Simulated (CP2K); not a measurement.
# Near-edge X-ray absorption of 4-methylpyridine by TDDFT

Wanted: line positions and strengths at the C K edge of 4-methylpyridine.

Method: linear-response TDDFT with core-valence separation, all-electron GAPW, in CP2K 2026.2.

## Step 1: The starting structure

Bond lengths: C1–C2 1.498 Å, C2–C3 1.396 Å, C3–C4 1.387 Å, C4–N5 1.350 Å, N5–C6 1.350 Å, C2–C7 1.396 Å, C6–C7 1.387 Å, C1–H8 1.094 Å, C1–H9 1.095 Å, C1–H10 1.095 Å, C3–H11 1.085 Å, C4–H12 1.086 Å, C6–H13 1.086 Å, C7–H14 1.085 Å. Angles: C1–C2–C3 120.7°, C1–C2–C7 120.7°, C3–C2–C7 118.5°, C2–C1–H8 110.0°, C2–C1–H9 110.9°, C2–C1–H10 110.9°, H8–C1–H9 108.9°, H8–C1–H10 108.9°, H9–C1–H10 107.2°, C2–C3–C4 118.6°, C2–C3–H11 121.4°, C4–C3–H11 120.0°, C3–C4–N5 123.9°, C3–C4–H12 120.9°.

## Step 2: Relaxing the start structure

The start structure is a rough guess, built from the bonding pattern.

Contents of run.inp:

```
&GLOBAL
  PROJECT mol
  RUN_TYPE GEO_OPT
  PRINT_LEVEL LOW
  PREFERRED_DIAG_LIBRARY SCALAPACK
&END GLOBAL
&MOTION
  &GEO_OPT
    OPTIMIZER BFGS
    MAX_ITER 60
    MAX_FORCE 6.0E-4
    MAX_DR 6.0E-3
    RMS_DR 3.0E-3
  &END GEO_OPT
&END MOTION
&FORCE_EVAL
  &DFT
    BASIS_SET_FILE_NAME BASIS_MOLOPT_UZH
    POTENTIAL_FILE_NAME POTENTIAL_UZH
    CHARGE 0
    &MGRID
      CUTOFF 320
      REL_CUTOFF 40
    &END MGRID
    &SCF
      EPS_SCF 1.0E-6
      MAX_SCF 60
    &END SCF
    &XC
      &XC_FUNCTIONAL PBE
      &END XC_FUNCTIONAL
    &END XC
  &END DFT
  &SUBSYS
    &CELL
      ABC 12 12 12
      PERIODIC XYZ
    &END CELL
    &TOPOLOGY
      &CENTER_COORDINATES
      &END CENTER_COORDINATES
    &END TOPOLOGY
    &COORD
      C     1.998000   -0.129000    0.099300
      C     0.503800   -0.030200    0.049300
      C    -0.124500    1.205000   -0.120200
      C    -1.509000    1.242000   -0.193000
      N    -2.296100    0.147800   -0.118800
      C    -1.667300   -1.037400    0.030500
      C    -0.289900   -1.176900    0.113400
      H     2.399100   -0.256000   -0.911000
      H     2.434400    0.772200    0.542700
      H     2.312800   -0.978600    0.714400
      H     0.446600    2.124300   -0.194200
      H    -2.036500    2.183000   -0.319600
      H    -2.320300   -1.903800    0.081200
      H     0.148900   -2.162500    0.226200
    &END COORD
    &KIND C
      BASIS_SET TZV2P-MOLOPT-PBE-GTH-q4
      POTENTIAL GTH-PBE-q4
    &END KIND
    &KIND N
      BASIS_SET TZV2P-MOLOPT-PBE-GTH-q5
      POTENTIAL GTH-PBE-q5
    &END KIND
    &KIND H
      BASIS_SET TZV2P-MOLOPT-PBE-GTH-q1
      POTENTIAL GTH-PBE-q1
    &END KIND
  &END SUBSYS
&END FORCE_EVAL
```

Command:

```bash
$ OMP_NUM_THREADS=2 cp2k.psmp -i run.inp -o run.out
```

Numbers of over 12 decimals in the logs are rounded to 6 here.

The log of the run:

```text
 [... set-up and first SCF ...]
    16 DIIS/Diag.  0.61E-06    1.3     0.00000067       -48.2267490487 -1.15E-11
  *** SCF run converged in    16 steps ***
  Electronic density on regular grids:        -36.0000000000        0.0000000000
  Core density on regular grids:               35.9999999973       -0.0000000027
  Total charge density on r-space grids:       -0.0000000026
  Total charge density g-space grids:          -0.0000000026
  Overlap energy of the core charge distribution:               3.41178e-06
[...]
Total charge density on r-space grids:       -0.0000000026
  Total charge density g-space grids:          -0.0000000026
  Overlap energy of the core charge distribution:               2.93949e-06
  Self energy of the core charge distribution:               -114.681934
  Core Hamiltonian energy:                                     35.741160
  Hartree energy:                                              46.163063
  Exchange-correlation energy:                                -15.450042
  Total energy:                                               -48.227749
 ENERGY| Total FORCE_EVAL ( QS ) energy [hartree]            -48.227749
```

Elapsed: 3.5 min, on 2 threads of Arm Neoverse V1, shared host; peak memory 1 GiB.

The optimisation converged. Bond lengths (Å): C1–C2 1.504, C2–C3 1.401, C2–C7 1.401, C3–C4 1.397, C4–N5 1.346, N5–C6 1.346, C6–C7 1.397, C–H 1.091 to 1.101.

## Step 3: C K edge, PBEh(45%), aug-cc-pVDZ

One atom of each bonding pattern is excited: C1 (bonded to C and 3 H), C2 (bonded to 3 C), C3 (bonded to 2 C and H), counted 2 times and C4 (bonded to C, N and H), counted 2 times.

Contents of run.inp:

```
&GLOBAL
  PROJECT mol
  RUN_TYPE ENERGY
  PRINT_LEVEL LOW
  PREFERRED_DIAG_LIBRARY SCALAPACK
&END GLOBAL
&FORCE_EVAL
  &DFT
    BASIS_SET_FILE_NAME EMSL_BASIS_SETS
    POTENTIAL_FILE_NAME POTENTIAL
    AUTO_BASIS RI_XAS MEDIUM
    CHARGE 0
    &MGRID
      CUTOFF 300
      REL_CUTOFF 50
      NGRIDS 5
    &END MGRID
    &QS
      METHOD GAPW
    &END QS
    &POISSON
      PERIODIC NONE
      PSOLVER WAVELET
    &END POISSON
    &SCF
      SCF_GUESS ATOMIC
      EPS_SCF 1.0E-07
      MAX_SCF 60
    &END SCF
    &XC
      &XC_FUNCTIONAL
        &HYB_GGA_XC_PBEH
          _BETA 0.45
        &END HYB_GGA_XC_PBEH
      &END XC_FUNCTIONAL
      &HF
        FRACTION 0.45
        &MEMORY
          MAX_MEMORY 4800
        &END MEMORY
      &END HF
    &END XC
    &XAS_TDP
      &DONOR_STATES
        DEFINE_EXCITED BY_INDEX
        ATOM_LIST 1 2 3 4
        STATE_TYPES 1s 1s 1s 1s
        N_SEARCH 7
        LOCALIZE
      &END DONOR_STATES
      TAMM_DANCOFF T
      N_EXCITED 30
      GRID C 150 200
      &KERNEL
        RI_REGION 3
        &XC_FUNCTIONAL
          &HYB_GGA_XC_PBEH
            _BETA 0.45
          &END HYB_GGA_XC_PBEH
        &END XC_FUNCTIONAL
        &EXACT_EXCHANGE
          FRACTION 0.45
        &END EXACT_EXCHANGE
      &END KERNEL
    &END XAS_TDP
    &LOCALIZE
    &END LOCALIZE
  &END DFT
  &SUBSYS
    &CELL
      ABC 13 13 13
      PERIODIC NONE
    &END CELL
    &TOPOLOGY
      &CENTER_COORDINATES
      &END CENTER_COORDINATES
    &END TOPOLOGY
    &COORD
      C     2.015385   -0.126621    0.113346
      C     0.515965   -0.031381    0.043555
      C    -0.136278    1.197895   -0.120802
      C    -1.529754    1.233341   -0.208576
      N    -2.318294    0.144851   -0.142340
      C    -1.686012   -1.031785    0.019799
      C    -0.299021   -1.168871    0.117567
      H     2.441154   -0.254455   -0.893953
      H     2.457022    0.782811    0.540369
      H     2.336184   -0.987155    0.714258
      H     0.435744    2.125442   -0.175710
      H    -2.045466    2.188768   -0.337418
      H    -2.328004   -1.915012    0.076102
      H     0.141375   -2.157827    0.253804
    &END COORD
    &KIND C
      BASIS_SET aug-cc-pVDZ
      POTENTIAL ALL
    &END KIND
    &KIND N
      BASIS_SET aug-cc-pVDZ
      POTENTIAL ALL
    &END KIND
    &KIND H
      BASIS_SET aug-cc-pVDZ
      POTENTIAL ALL
    &END KIND
  &END SUBSYS
&END FORCE_EVAL
```

The log of the run:

```text
[banner, memory and clock lines left out]
 [... set-up lines ...]
 [... banner ...]
 TOTAL NUMBERS AND MAXIMUM NUMBERS
  Total number of            - Atomic kinds:                                   3
                             - Atoms:                                         14
                             - Shell sets:                                    91
                             - Shells:                                        98
                             - Primitive Cartesian functions:                168
                             - Cartesian basis functions:                    238
                             - Spherical basis functions:                    224
  Maximum angular momentum of the orbital basis functions:                     2
 SCF PARAMETERS         Density guess:                                    ATOMIC
                        max_scf:                                              60
                        max_scf_history:                                       0
                        max_diis:                                              4
                        eps_scf:                                        1.00E-07
                        eps_scf_history:                                0.00E+00
                        eps_diis:                                       1.00E-01
                        eps_eigval:                                     1.00E-05
                        level_shift [a.u.]:                             0.000000
                        Mixing method:                           DIRECT_P_MIXING
                        No outer SCF
 Extrapolation method: initial_guess
 Number of electrons:                                                         50
 Number of occupied orbitals:                                                 25
 Number of molecular orbitals:                                                25
 Number of orbital functions:                                                224
 Number of independent orbital functions:                                    224
 SCF WAVEFUNCTION OPTIMIZATION
  Step     Update method      Time    Convergence         Total energy    Change
     1 P_Mix/Diag. 0.40E+00   26.5     2.31264391      -289.4954173607 -2.89E+02
     2 P_Mix/Diag. 0.40E+00    5.0     0.86306853      -288.3543453041  1.14E+00
     3 P_Mix/Diag. 0.40E+00    4.9     0.52564782      -287.8381675343  5.16E-01
     4 P_Mix/Diag. 0.40E+00    4.5     0.31894191      -287.5929574670  2.45E-01
     5 P_Mix/Diag. 0.40E+00    4.4     0.19316954      -287.4698165974  1.23E-01
     6 P_Mix/Diag. 0.40E+00    4.4     0.11666294      -287.4048245556  6.50E-02
     7 P_Mix/Diag. 0.40E+00    4.9     0.07271008      -287.3691339993  3.57E-02
     8 DIIS/Diag.  0.18E-02    4.9     0.09053662      -287.3489530336  2.02E-02
     9 DIIS/Diag.  0.15E-03    4.5     0.00017550      -287.3205472308  2.84E-02
    10 DIIS/Diag.  0.86E-04    4.4     0.00026154      -287.3205473101 -7.93E-08
    11 DIIS/Diag.  0.10E-03    4.4     0.00008067      -287.3205473282 -1.81E-08
    12 DIIS/Diag.  0.80E-05    4.6     0.00004368      -287.3205473362 -7.97E-09
    13 DIIS/Diag.  0.61E-05    4.3     0.00000379      -287.3205473363 -1.22E-10
    14 DIIS/Diag.  0.33E-05    4.3     0.00000193      -287.3205473364 -3.17E-11
    15 DIIS/Diag.  0.11E-05    4.4     0.00000244      -287.3205473364 -9.04E-12
    16 DIIS/Diag.  0.13E-06    4.3     0.00000041      -287.3205473364 -1.53E-12
    17 DIIS/Diag.  0.96E-07    4.3     0.00000015      -287.3205473364 -4.55E-13
    18 DIIS/Diag.  0.32E-07    4.3     0.00000003      -287.3205473364  3.98E-13
  *** SCF run converged in    18 steps ***
  Electronic density on regular grids:        -36.9296958769       13.0703041231
  Core density on regular grids:               50.0000000000       -0.0000000000
  Hard and soft densities (Lebedev):         -292.9340598406     -279.8637552906
  Total Rho_soft + Rho1_hard - Rho1_soft      -50.0000004270
  Total charge density (r-space):              -0.0000004270
  Total Rho_soft + Rho0_soft (g-space):        -0.0000005010
  Overlap energy of the core charge distribution:               1.07367e-05
  Self energy of the core charge distribution:               -232.349374
  Core Hamiltonian energy:                                    -48.118154
  Hartree energy:                                              91.923867
  Exchange-correlation energy:                                 -9.478207
  Hartree-Fock Exchange energy:                               -18.070795
  GAPW| Exc from hard and soft atomic rho1:                   -14.178886
  GAPW| local Eh = 1 center integrals:                        -57.049008
  Total energy:                                              -287.320547
  !===========================================================================!
  !                              XAS TDP                                      !
  !    Starting TDDFPT driven X-rays absorption spectroscopy calculations     !
  !===========================================================================!
  # Create and initialize the XAS_TDP environment
 LOCALIZE| The spread relative to a set of orbitals is computed
 LOCALIZE| Orbitals to be localized: Those with index between          1 and        7
 LOCALIZE| Spread defined by the Berry phase operator
 LOCALIZE| Optimal unitary transformation generated by Jacobi algorithm
  XAS_TDP| Reference calculation: Restricted Closed-Shell Kohn-Sham
  XAS_TDP| Tamm-Dancoff Approximation (TDA): On
  XAS_TDP| Transition Dipole Representation: VELOCITY
  XAS_TDP| EPS_PGF_XAS: 1.0E-05 (= EPS_PGF_ORB)
  XAS_TDP| EPS_FILTER: 1.0E-10
  XAS_TDP| Radial Grid(s) Info: Kind,  na,  nr
                                   C, 150, 200
  XAS_TDP| RI Region's Radius:  3.00 Ang
  XAS_TDP| XC Kernel Functional(s) used for the kernel:
 [... set-up lines ...]
  XAS_TDP| Exact Exchange Kernel: Yes
  EXACT_EXCHANGE| Scale: 0.450
  EXACT_EXCHANGE| Potential : Coulomb
  EXACT_EXCHANGE| EPS_SCREENING: 1.0E-08
  XAS_TDP| Overlap matrix occupation:  1.00
  # Localizing core orbitals for better identification
    Spread Functional     sum_in -w_i ln(|z_in|^2)    sum_in w_i(1-|z_in|^2)
                          sum_in w_i(1-|z_in|^2)/n
    Initial Spread (Berry) :                 2.1974981196        2.1750556718
                                             0.3107222388
    Localization by iterative Jacobi rotation
    Localization  for spin   1 converged in      3 iterations
    Spread Functional     sum_in -w_i ln(|z_in|^2)    sum_in w_i(1-|z_in|^2)
                          sum_in w_i(1-|z_in|^2)/n
    Total Spread (Berry) :                   0.6615210218        0.6608328253
                                             0.0944046893
  # Diagonalize localized MOs wrt the KS matrix in the subspace of each excited
    atom for better donor state identification.
  # Assign the relevant subset of the    7  lowest energy MOs to excited atoms
                    Associated    Associated        Distance to   MO spread (Ang^2)
  Spin  MO index    atom index     atom kind    MO center (Ang)   -w_i ln(|z_ij|^2)
     1         3             4             C          5.713E-05           2.756E-02
     1         4             2             C          1.075E-05           2.756E-02
     1         6             3             C          7.350E-06           2.757E-02
     1         7             1             C          3.953E-06           2.757E-02
  # Integrating the xc kernel on the atomic grids ...
      Excited atom, natoms in RI_REGION:
                 1                    9
                 2                   12
                 3                   10
                 4                    8
  # Computing the RI 3-center Coulomb integrals ...
  # Computing the RI 3-center Exchange integrals for batch    1(/   2) of 2 atoms of kind: C
  # Start of calculations for donor state of type 1s for atom   2 of kind C
    The following localized MO(s) have been associated with the donor state(s)
    based on the overlap with the components of a minimal STO basis:
                                             Spin   MO index     overlap(sum)
                                                1          4          0.98042
    The next best overlap for spin 1 is 0.00000 for MO with index    1
    Mulliken population analysis retricted to the associated MO(s) yields:
                                                  Spin  MO index     charge
                                                     1         4      0.979
    Calculations done:
    First singlet XAS excitation energy (eV):                281.431781
  # Start of calculations for donor state of type 1s for atom   3 of kind C
    The following localized MO(s) have been associated with the donor state(s)
    based on the overlap with the components of a minimal STO basis:
                                             Spin   MO index     overlap(sum)
                                                1          6          0.97334
    The next best overlap for spin 1 is 0.00000 for MO with index    1
    Mulliken population analysis retricted to the associated MO(s) yields:
                                                  Spin  MO index     charge
                                                     1         6      0.971
    Calculations done:
    First singlet XAS excitation energy (eV):                281.420416
  # Computing the RI 3-center Exchange integrals for batch    2(/   2) of 2 atoms of kind: C
  # Start of calculations for donor state of type 1s for atom   1 of kind C
    The following localized MO(s) have been associated with the donor state(s)
    based on the overlap with the components of a minimal STO basis:
                                             Spin   MO index     overlap(sum)
                                                1          7          0.98783
    The next best overlap for spin 1 is 0.00000 for MO with index    1
    Mulliken population analysis retricted to the associated MO(s) yields:
                                                  Spin  MO index     charge
                                                     1         7      0.987
    Calculations done:
    First singlet XAS excitation energy (eV):                283.279911
  # Start of calculations for donor state of type 1s for atom   4 of kind C
    The following localized MO(s) have been associated with the donor state(s)
    based on the overlap with the components of a minimal STO basis:
                                             Spin   MO index     overlap(sum)
                                                1          3          0.98349
    The next best overlap for spin 1 is 0.00000 for MO with index    1
    Mulliken population analysis retricted to the associated MO(s) yields:
                                                  Spin  MO index     charge
                                                     1         3      0.982
    Calculations done:
    First singlet XAS excitation energy (eV):                281.699222
  !===========================================================================!
  !     End of TDDFPT driven X-rays absorption spectroscopy calculations      !
  !===========================================================================!
 ENERGY| Total FORCE_EVAL ( QS ) energy [hartree]           -287.320547
```

Wall time 2.1 min (2 threads); peak memory 2.5 GiB.

224 basis functions. The leading line of an atom is its first one with 35 % of the strongest within 2.5 eV of its lowest line over the strength cut. The first lines with a strength over 0.0015, states within 0.01 eV together:

```tsv
atom	energy (eV)	states	strength, one atom
C1 (bonded to C and 3 H)	283.94	1	0.0064
	284.17	1	0.0047
	284.76	1	0.0158
	284.94	1	0.0211
	285.81	1	0.0061
	285.92	1	0.0025
	285.99	1	0.0020
C2 (bonded to 3 C)	281.43	1	0.0578
	285.96	1	0.0036
	286.79	1	0.0029
	287.51	1	0.0024
	287.87	1	0.0076
	288.07	1	0.0045
	288.18	1	0.0020
C3 (bonded to 2 C and H), 2 alike	281.42	1	0.0488
	284.24	1	0.0117
	285.10	1	0.0030
	285.62	1	0.0025
	285.80	1	0.0032
	286.38	1	0.0043
	286.62	1	0.0046
C4 (bonded to C, N and H), 2 alike	281.70	1	0.0565
	285.15	1	0.0108
	285.96	1	0.0026
	286.56	1	0.0022
	286.76	1	0.0016
	287.50	1	0.0024
	287.81	1	0.0056
```

On this uncorrected scale the thresholds (GW2X ionisation energy less its shift, from the run below) lie at C1 286.1, C2 286.9, C3 286.2 and C4 286.9 eV; lines above them are discretised continuum.

Broadened with Gaussians of full width 0.5 eV, alike atoms added (oscillator strength per eV; rows of zeros left out):

```tsv
E (eV)	sum	C1	C2	C3
280.75	0.002	0.000	0.001	0.001
281.00	0.041	0.000	0.014	0.026
281.25	0.231	0.000	0.075	0.133
281.50	0.409	0.000	0.102	0.170
281.75	0.296	0.000	0.036	0.055
282.00	0.086	0.000	0.003	0.005
282.25	0.008	0.000	0.000	0.000
282.50	0.001	0.000	0.000	0.000
282.75	0.001	0.000	0.000	0.001
283.00	0.002	0.001	0.000	0.001
283.25	0.003	0.002	0.000	0.000
283.50	0.004	0.003	0.000	0.000
283.75	0.015	0.009	0.000	0.003
284.00	0.043	0.018	0.000	0.024
284.25	0.058	0.014	0.000	0.044
284.50	0.044	0.022	0.000	0.021
284.75	0.069	0.057	0.000	0.005
285.00	0.096	0.054	0.000	0.011
285.25	0.067	0.017	0.000	0.013
285.50	0.036	0.007	0.001	0.017
285.75	0.049	0.017	0.004	0.021
286.00	0.049	0.017	0.007	0.016
286.25	0.046	0.014	0.004	0.021
286.50	0.072	0.023	0.005	0.031
286.75	0.080	0.031	0.007	0.024
287.00	0.068	0.036	0.005	0.015
287.25	0.074	0.043	0.005	0.014
287.50	0.079	0.030	0.010	0.017
287.75	0.090	0.012	0.021	0.024
288.00	0.087	0.007	0.025	0.025
288.25	0.064	0.006	0.015	0.017
288.50	0.055	0.012	0.005	0.017
288.75	0.076	0.033	0.006	0.019
289.00	0.083	0.033	0.023	0.014
289.25	0.076	0.013	0.034	0.015
```

[end of part 1 of 2]

[Banner, clock and machine lines of the logs are left out without a mark of their own.]

[Logs are printed without paths, hosts, clocks, repeated set-up lines and the standing remarks that a program may print on its own settings, such as how far it seeks lower states.]

[Hosts, paths, dates, database ids (printed as entryN), source tags and the programs' standing remarks are cut or masked in the printed files.]
